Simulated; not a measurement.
# The puckered GeSe bilayer (AB) under a gate

Wanted: Fermi level and gate voltage of the puckered GeSe bilayer (AB) as it is charged.

Calculated with an electronic-structure code; plane-wave DFT, PBE-D3(BJ), built-in PAW, in the first sound run; inputs show where later runs differ.

Most raw output is cut from this account.

### Step 1. The starting structure

The cell holds 8 atoms: 4 Ge and 4 Se. Its edges and angles: a = 4.260 Å, b = 3.980 Å, c = 47.392 Å, α = 90.0°, β = 90.0°, γ = 90.0°. Regions: layer 1: puckered GeSe, 4 atoms (2 Ge and 2 Se); layer 2: puckered GeSe, 4 atoms (2 Ge and 2 Se). Vacuum lies along c.

As a file:

```cif
data_structure
_symmetry_space_group_name_H-M 'P 1'
_symmetry_Int_Tables_number 1
_cell_length_a 4.2600
_cell_length_b 3.9800
_cell_length_c 47.3920
_cell_angle_alpha 90.000
_cell_angle_beta 90.000
_cell_angle_gamma 90.000
_cell_volume 803.52
loop_
_atom_site_label
_atom_site_type_symbol
_atom_site_fract_x
_atom_site_fract_y
_atom_site_fract_z
_atom_site_occupancy
Ge1 Ge 0.06000 0.00000 0.41357 1
Se2 Se 0.44000 0.50000 0.41568 1
Se3 Se 0.94000 0.00000 0.46624 1
Ge4 Ge 0.56000 0.50000 0.46835 1
Ge5 Ge 0.06000 0.50000 0.53165 1
Se6 Se 0.44000 0.00000 0.53376 1
Se7 Se 0.94000 0.50000 0.58432 1
Ge8 Ge 0.56000 0.00000 0.58643 1
```

### Step 2. Relaxation

The starting cell is a guess, so the in-plane lattice and the atoms are relaxed first, with the slab cut off from its images along the normal.

Contents of input.yaml:

```yaml
crystal:
  lattice:
    - [4.26, 0.0, 0.0]
    - [0.0, 3.98, 0.0]
    - [0.0, 0.0, 47.3920000006]
  atoms:
    - { symbol: Ge, position: [0.06, 0.0, 0.4135719109] }
    - { symbol: Se, position: [0.44, 0.5, 0.4156819716] }
    - { symbol: Se, position: [0.94, 0.0, 0.4662390277] }
    - { symbol: Ge, position: [0.56, 0.5, 0.4683490885] }
    - { symbol: Ge, position: [0.06, 0.5, 0.5316509115] }
    - { symbol: Se, position: [0.44, 0.0, 0.5337609723] }
    - { symbol: Se, position: [0.94, 0.5, 0.5843180284] }
    - { symbol: Ge, position: [0.56, 0.0, 0.5864280891] }
  periodic: [true, true, false]
kpoints:
  mp_grid: { grid: [8, 8, 1] }
hamiltonian:
  xc: pbe
  dispersion: d3bj
scf:
  occupations: { method: fermi_dirac, width: 0.05 }
  convergence: { dr2_threshold: 1.0e-09 }
relax:
  f_tol: 0.004
  max_steps: 90
  cell: {}
output:
  write_potential: true
  write_density: true
  volumetric_format: npy
```

Launch:

```console
dft run input.yaml --threads 8 --pin off --max-ram 16384MiB --backend cpu --events-out ev --progress --plain --runs-dir out
```

It took 2 min on 8 threads of Intel Xeon at 2.60GHz (Ice Lake), shared host; peak memory 3 GiB; 15 min of CPU time.

Relaxation path:

```tsv
step	energy less that of the first step (eV)	largest force component (eV/Å)	volume (Å³)
1	0.0000	0.5011	803.52
2	-0.0244	0.3594	793.24
3	-0.1100	0.1094	797.12
4	-0.1129	0.0965	798.62
5	-0.1208	0.0367	803.40
6	-0.1215	0.0138	804.62
7	-0.1216	0.0114	802.93
8	-0.1217	0.0009	803.74
9*	-0.1217	0.0009	803.74
```

Relaxation steps marked * repeat the geometry before them on a plane-wave basis chosen anew for their cell, so energy and pressure can jump there.

The run keeps the 4 symmetry operations that it works with, so distortions that break them were not tested.

```tsv
cell as run	before	after	change
a (Å)	4.260	4.316	+1.3 %
b (Å)	3.980	3.930	-1.3 %
```

The atoms that moved most (Å, along periodic axes as changes of fractional coordinates times the final cell, across vacuum about the mean position):

```tsv
atom	dx	dy	dz	length
Se3	0.059	0.000	0.068	0.090
Se6	0.059	0.000	-0.068	0.090
Ge1	-0.061	0.000	0.060	0.086
Ge8	-0.061	0.000	-0.060	0.086
Se2	0.054	0.000	-0.023	0.058
Se7	0.054	0.000	0.023	0.058
Ge4	-0.052	0.000	0.008	0.052
Ge5	-0.052	0.000	-0.008	0.052
```

The lattice constant a goes from 4.260 to 4.316 Å.

### Step 3. Gated layer, added electrons 0, start network

The slab is cut off from its images along the normal. A charged sheet stands for each gate, the layer takes the opposite charge, and a barrier ahead of the sheet keeps electrons from leaking to it. The uncharged case sets the zero; a dense mesh is needed because few carriers fill a small part of the zone.

The cell differs from the one that the last finished run ended in (c 47.392 → 46.271 Å).

Contents of input.yaml:

```yaml
crystal:
  lattice:
    - [4.3158741564, 0.0, 0.0]
    - [0.0, 3.9295510245, 0.0]
    - [0.0, 0.0, 46.2712786446]
  atoms:
    - { symbol: Ge, position: [0.0459451739, 0.0, 0.4127830602] }
    - { symbol: Se, position: [0.4524343135, 0.5, 0.4131501249] }
    - { symbol: Se, position: [0.9536181753, 0.0, 0.4668939083] }
    - { symbol: Ge, position: [0.5480023373, 0.5, 0.467751519] }
    - { symbol: Ge, position: [0.0480023373, 0.5, 0.532248481] }
    - { symbol: Se, position: [0.4536181753, 0.0, 0.5331060917] }
    - { symbol: Se, position: [0.9524343135, 0.5, 0.5868498751] }
    - { symbol: Ge, position: [0.5459451739, 0.0, 0.5872169398] }
  periodic: [true, true, false]
  symmetry: { detect: true }
kpoints:
  mp_grid: { grid: [34, 36, 1] }
  band_path:
    path:
      - [0, 0, 0]
      - [0.5, 0, 0]
      - [0.5, 0.5, 0]
      - [0, 0, 0]
      - [0, 0.5, 0]
      - [0.5, 0.5, 0]
    npoints: 16
hamiltonian:
  xc: pbe
  dispersion: d3bj
scf:
  occupations: { method: fermi_dirac, width: 0.02585 }
  convergence: { dr2_threshold: 1.0e-10 }
output:
  forces: true
  eigenvalues: true
  dos: { projected: true, e_range: [-3, 3], de: 0.01 }
  write_potential: true
  write_density: true
  volumetric_format: npy
  elf: true
external_charges:
  - { charge: 0, barrier: 10, axis: 3, height: 30.671, sigma: 0.25 }
```

Elapsed: 5.6 min, on 8 threads; peak memory 11 GiB; 44 min of CPU time.

This step gave:

- gap on the k-mesh: 1.157 eV
- gap along the path: 1.152 eV
- smallest direct gap along the path: 1.152 eV
- gap, the smaller of path and mesh: 1.152 eV
- potential beyond the upper barrier and gate, less the barrier, from the Fermi level: 3.998 eV

Running mean over a fixed 2.7 Å (it still follows the layers) of the planar mean; beyond a gate it holds the 10 eV model barrier. The electron's electrostatic potential energy less the Fermi level by z:

```tsv
z (Å)	electron's electrostatic potential energy less the Fermi level (eV)
4	4.04
6	4.04
8	4.04
10	4.04
12	4.04
14	4.04
16	3.99
18	-0.750
20	-4.22
22	-3.11
24	-2.80
26	-4.36
28	-1.83
30	6.47
32	13.5
34	14.0
36	14.0
38	14.0
40	14.0
42	14.0
```

The density of states has structure finer than the step of the table below, so its rows give means over 0.1 eV, whole bins alone (the curve runs from -3 to 2.56 eV). Peaks (eV: height): -2.61: 10.3, -2.50: 9.01, -2.23: 8.24, -1.27: 9.18, -1.17: 9.23, 0.86: 8.14, 2.55: 9.20.

Density of states against energy, zero at the Fermi level of the run, which the smearing sets inside the gap; means over each step:

energy (eV), density of states (states/eV a cell) and a bar:
```
     -2.9        5.9 #####################
     -2.8        5.1 ##################
     -2.7        6.3 #######################
     -2.6        8.4 ##############################
     -2.5        7.9 ############################
     -2.4        5.7 ####################
     -2.3        5.2 ##################
     -2.2        6.3 #######################
     -2.1        4.5 ################
     -2.0        3.7 #############
     -1.9        3.7 #############
     -1.8        4.5 ################
     -1.7        6.5 #######################
     -1.6        5.7 ####################
     -1.5        5.8 #####################
     -1.4        5.7 ####################
     -1.3        7.8 ############################
     -1.2        8.0 ############################
     -1.1        4.9 #################
     -1.0        2.7 ##########
     -0.9        1.5 #####
     -0.8        1.0 ####
     -0.7        0.8 ###
     -0.6        0.4 ##
     -0.5        0.0 
     -0.4        0.0 
     -0.3        0.0 
     -0.2        0.0 
     -0.1        0.0 
      0.0        0.0 
      0.1        0.0 
      0.2        0.0 
      0.3        0.0 
      0.4        0.0 
      0.5        0.0 
      0.6        0.5 ##
      0.7        3.8 ##############
      0.8        5.1 ##################
      0.9        5.9 #####################
      1.0        4.9 #################
      1.1        4.9 #################
      1.2        4.6 #################
      1.3        4.2 ###############
      1.4        4.5 ################
      1.5        4.2 ###############
      1.6        4.2 ###############
      1.7        4.9 #################
      1.8        5.4 ###################
      1.9        5.4 ###################
      2.0        5.8 #####################
      2.1        5.4 ###################
      2.2        6.6 ########################
      2.3        6.3 ######################
      2.4        6.3 ######################
      2.5        8.1 #############################
```

Projected DOS per atom over height of the atomic layer and energy from the Fermi level. Layers: GeSe GeSe GeSe GeSe from below.

Ten even steps from '_' (0.00 states/eV) to '@' (0.94 states/eV), each cell a mean:
```
@@%%%%@@
########
##******
**++++**
**====**
++****++
**####**
--------
________
________
________
________
________
........
********
%%%%%%%%
########
++++++++
********
%%####%%
@@@@@@@@
########
```
Columns: height of the atomic layer (Å) from 19.1 to 27.2 (not evenly spaced); rows upwards: energy from the Fermi level (eV) from -2.98 to 2.57.

Electronic bands along the path, in eV, zero at the Fermi level of the run, which the smearing sets inside the gap:

```tsv
point	band 57	band 58	band 59	band 60	band 61	band 62	band 63	band 64
Γ	-2.38	-2.20	-1.17	-1.08	0.67	2.00	2.18	2.21
halfway	-1.82	-1.57	-1.20	-1.15	0.94	1.21	1.68	2.17
X	-1.19	-1.19	-0.89	-0.89	0.86	0.86	1.24	1.24
halfway	-2.19	-2.19	-1.71	-1.71	1.90	1.90	2.87	2.87
S	-2.28	-2.28	-2.27	-2.27	2.41	2.41	2.57	2.58
halfway	-1.95	-1.93	-1.22	-0.99	0.86	1.14	1.72	1.87
Γ	-2.38	-2.20	-1.17	-1.08	0.67	2.00	2.18	2.21
halfway	-1.77	-1.69	-1.30	-1.25	0.82	1.27	1.48	2.04
Y	-1.67	-1.55	-1.53	-1.47	0.80	0.85	0.93	0.94
halfway	-2.38	-2.13	-2.08	-1.81	1.64	1.90	2.34	2.39
S	-2.28	-2.28	-2.27	-2.27	2.41	2.41	2.57	2.58
```

ELF in the ca plane at fractional y = 0.000, with atoms of Ge and Se within 0.2 Å of it. It is the smooth field of the valence electrons, not physical close to the nuclei.

Values, 6 rows by 16 columns, each cell a mean:
```
0.00 0.00 0.00 0.00 0.00 0.06 0.60 0.66 0.35 0.59 0.47 0.71 0.20 0.09 0.07 0.10
0.00 0.00 0.00 0.00 0.00 0.01 0.12 0.39 0.29 0.30 0.67 0.53 0.19 0.65 0.52 0.26
0.00 0.00 0.00 0.00 0.00 0.00 0.01 0.04 0.05 0.06 0.21 0.11 0.48 0.69 0.71 0.36
0.00 0.00 0.00 0.00 0.00 0.00 0.02 0.11 0.16 0.06 0.10 0.06 0.49 0.54 0.63 0.44
0.00 0.00 0.00 0.00 0.00 0.01 0.20 0.40 0.26 0.31 0.63 0.51 0.21 0.65 0.58 0.20
0.00 0.00 0.00 0.00 0.00 0.07 0.60 0.44 0.10 0.58 0.63 0.79 0.19 0.18 0.16 0.04
```
Columns run along c (16.0 Å, from fractional 0.24 to 0.59 of the cell), rows up along a (4.3 Å). Atoms in or near the plane, at fractional coordinates: Ge at (0.41, 0.05), Se at (0.47, 0.95), Se at (0.53, 0.45).

Electrostatic potential energy in the ca plane at fractional y = 0.000, with atoms of Ge and Se within 0.2 Å of it. With pseudopotentials it is smooth inside the atoms' cores, unlike the true potential.

Ten even steps from '0' (-31 eV) to '9' (0 eV), each cell a mean:
```
99999999999999999998400026624652699999999999
99999999999999999999853468732322799999999998
99999999999999999999988889974347899998889875
99999999999999999999999999998889999863358850
99999999999999999999999999999999999623325730
99999999999999999999999999999999998436633740
99999999999999999999998899999999998425524763
99999999999999999999876678999999999732237887
99999999999999999998620147887678999986679999
99999999999999999997200005752225899999999999
99999999999999999997200005624542699999999999
```
Columns run along c (16.0 Å, from fractional 0.24 to 0.59 of the cell; values clipped at the 3rd and 97th percentile), rows up along a (4.3 Å). Atoms in or near the plane, at fractional coordinates: Ge at (0.41, 0.05), Se at (0.47, 0.95), Se at (0.53, 0.45).

Valence density in the ca plane at fractional y = 0.000, with atoms of Ge and Se within 0.2 Å of it. It is the smooth field of the valence electrons, not physical close to the nuclei.

Ten steps, logarithmic in the rise over the least value, from '0' (0 e/Å³) to '9' (39 e/Å³), each cell a mean:
```
00000000000000000000135421137984100000000000
00000000000000000000011111124652100000000000
00000000000000000000000000011221000000000001
00000000000000000000000000000100000112211112
00000000000000000000000000000000000135532125
00000000000000000000000000000000000259952114
00000000000000000000000000000000000247852111
00000000000000000000001100000000000123321000
00000000000000000000123210001111000011110000
00000000000000000000258731113332100000000000
00000000000000000001269841126873100000000000
```
Columns run along c (16.0 Å, from fractional 0.24 to 0.59 of the cell), rows up along a (4.3 Å). Atoms in or near the plane, at fractional coordinates: Ge at (0.41, 0.05), Se at (0.47, 0.95), Se at (0.53, 0.45).

The gap, the smaller of path and mesh, is 1.152 eV.

### Step 4. Gated layer, added electrons 1×10¹³ per cm², start atoms

input.yaml, the sections that differ from step 3:

```yaml
total_charge: -0.016959
kpoints:
  mp_grid: { grid: [34, 36, 1] }
output:
  forces: true
  eigenvalues: true
  write_potential: true
  write_density: true
  volumetric_format: npy
external_charges:
  - { charge: 0, barrier: 10, axis: 3, height: 30.671, sigma: 0.25 }
  - { charge: 0.016959, axis: 3, height: 32.171, sigma: 0.5 }
# crystal, hamiltonian, scf: as in step 3
```

Elapsed: 5.4 min, on 8 threads; peak memory 11 GiB.

This step gave:

| Quantity | Value |
| --- | --- |
| energy at zero smearing | -39060.3115 eV |
| potential beyond the upper barrier and gate, less the barrier, from the Fermi level | 2.732 eV |

Against the uncharged case this takes +1.27 V.

### Step 5. Gated layer, added electrons 3×10¹³ per cm², start atoms

Edit input.yaml of step 4 so:

```diff
@@ -16,3 +16,3 @@
   symmetry: { detect: true }
-total_charge: -0.016959
+total_charge: -0.050878
 kpoints:
@@ -33,2 +33,2 @@
   - { charge: 0, barrier: 10, axis: 3, height: 30.671, sigma: 0.25 }
-  - { charge: 0.016959, axis: 3, height: 32.171, sigma: 0.5 }
+  - { charge: 0.050878, axis: 3, height: 32.171, sigma: 0.5 }
```

Run time: 5.7 min. Hardware: 8 threads; peak memory 11 GiB.

Against the uncharged case this takes +2.64 V.

### Step 6. Gated layer, added electrons 6×10¹³ per cm², start atoms

Edit input.yaml of step 5 so:

```diff
@@ -16,3 +16,3 @@
   symmetry: { detect: true }
-total_charge: -0.050878
+total_charge: -0.101757
 kpoints:
@@ -33,2 +33,2 @@
   - { charge: 0, barrier: 10, axis: 3, height: 30.671, sigma: 0.25 }
-  - { charge: 0.050878, axis: 3, height: 32.171, sigma: 0.5 }
+  - { charge: 0.101757, axis: 3, height: 32.171, sigma: 0.5 }
```

Run time: 6 min. Hardware: 8 threads; peak memory 11 GiB; 47 min of CPU time.

Against the uncharged case this takes +4.58 V.

### Step 7. Gated layer, added electrons 10×10¹³ per cm², start atoms

Edit input.yaml of step 6 so:

```diff
@@ -16,3 +16,3 @@
   symmetry: { detect: true }
-total_charge: -0.101757
+total_charge: -0.169594
 kpoints:
@@ -33,2 +33,2 @@
   - { charge: 0, barrier: 10, axis: 3, height: 30.671, sigma: 0.25 }
-  - { charge: 0.101757, axis: 3, height: 32.171, sigma: 0.5 }
+  - { charge: 0.169594, axis: 3, height: 32.171, sigma: 0.5 }
```

It took 5.7 min on 8 threads; peak memory 11 GiB.

Running mean over a fixed 2.7 Å (it still follows the layers) of the planar mean; beyond a gate it holds the 10 eV model barrier. The electron's electrostatic potential energy less the Fermi level by z:

```tsv
z (Å)	electron's electrostatic potential energy less the Fermi level (eV)
4	3.71
6	3.71
8	3.71
10	3.71
12	3.71
14	3.71
16	3.66
18	-1.12
20	-4.61
22	-3.53
24	-3.35
26	-4.99
28	-2.79
30	3.33
32	7.44
34	7.04
36	7.03
38	7.03
40	7.03
42	7.03
```

Against the uncharged case this takes +6.97 V.

### Step 8. Gated layer, added electrons -1×10¹³ per cm², start atoms

Edit input.yaml of step 7 so:

```diff
@@ -16,3 +16,3 @@
   symmetry: { detect: true }
-total_charge: -0.169594
+total_charge: 0.016959
 kpoints:
@@ -33,2 +33,2 @@
   - { charge: 0, barrier: 10, axis: 3, height: 30.671, sigma: 0.25 }
-  - { charge: 0.169594, axis: 3, height: 32.171, sigma: 0.5 }
+  - { charge: -0.016959, axis: 3, height: 32.171, sigma: 0.5 }
```

Wall time 5.2 min (8 threads); peak memory 11 GiB.

Against the uncharged case this takes -1.28 V.

### Step 9. Gated layer, added electrons -3×10¹³ per cm², start atoms

Edit input.yaml of step 8 so:

```diff
@@ -16,3 +16,3 @@
   symmetry: { detect: true }
-total_charge: 0.016959
+total_charge: 0.050878
 kpoints:
@@ -33,2 +33,2 @@
   - { charge: 0, barrier: 10, axis: 3, height: 30.671, sigma: 0.25 }
-  - { charge: -0.016959, axis: 3, height: 32.171, sigma: 0.5 }
+  - { charge: -0.050878, axis: 3, height: 32.171, sigma: 0.5 }
```

Run time: 5.7 min. Hardware: 8 threads; peak memory 11 GiB.

Against the uncharged case this takes -2.73 V.

### Step 10. Gated layer, added electrons -6×10¹³ per cm²

input.yaml, the sections that differ from step 9:

```yaml
total_charge: 0.101757
kpoints:
  mp_grid: { grid: [34, 36, 1] }
  band_path:
    path:
      - [0, 0, 0]
      - [0.5, 0, 0]
      - [0.5, 0.5, 0]
      - [0, 0, 0]
      - [0, 0.5, 0]
      - [0.5, 0.5, 0]
    npoints: 16
output:
  forces: true
  eigenvalues: true
  dos: { projected: true, e_range: [-3, 3], de: 0.01 }
  write_potential: true
  write_density: true
  volumetric_format: npy
  elf: true
external_charges:
  - { charge: 0, barrier: 10, axis: 3, height: 30.671, sigma: 0.25 }
  - { charge: -0.101757, axis: 3, height: 32.171, sigma: 0.5 }
# crystal, hamiltonian, scf: as in step 9
```

Elapsed: 5.9 min, on 8 threads; peak memory 11 GiB; 47 min of CPU time.

The density of states has structure finer than the step of the table below, so its rows give means over 0.2 eV, whole bins alone (the curve runs from -3 to 1.99 eV). Peaks (eV: height): -2.25: 7.16, -1.90: 10.2, -1.50: 7.72, -0.92: 6.93, -0.53: 9.15, -0.41: 6.06, 1.62: 8.29.

Density of states against energy, zero at the Fermi level; means over each step:

```tsv
energy (eV)	density of states (states/eV a cell)
-2.8	5.15
-2.6	5.09
-2.4	6.02
-2.2	5.86
-2.0	6.53
-1.8	7.49
-1.6	5.22
-1.4	5.06
-1.2	3.90
-1.0	5.92
-0.8	5.47
-0.6	7.10
-0.4	5.23
-0.2	2.00
0.0	0.821
0.2	0.159
0.4	0
0.6	0
0.8	0
1.0	0
1.2	0.0635
1.4	2.29
1.6	5.86
1.8	5.22
```

Against the uncharged case this takes -4.90 V.

[end of part 1 of 2]

[Logs are printed without paths, hosts, clocks, repeated set-up lines and the standing remarks that a program may print on its own settings, such as how far it seeks lower states.]

[Hosts, paths, dates, database ids (printed as entryN), source tags and the programs' standing remarks are cut or masked in the printed files.]

[Maps of the electrostatic potential energy from the program leave out the sawtooth potential of an applied field or a dipole correction, so their vacuum need not be flat; planar profiles and work functions include it.]

[The density of states shown here was stored with 400 of the rows of the run's finer table, so its peaks can read low, often by over a quarter, or be missed, and its means over a window can be off by a tenth or more.]
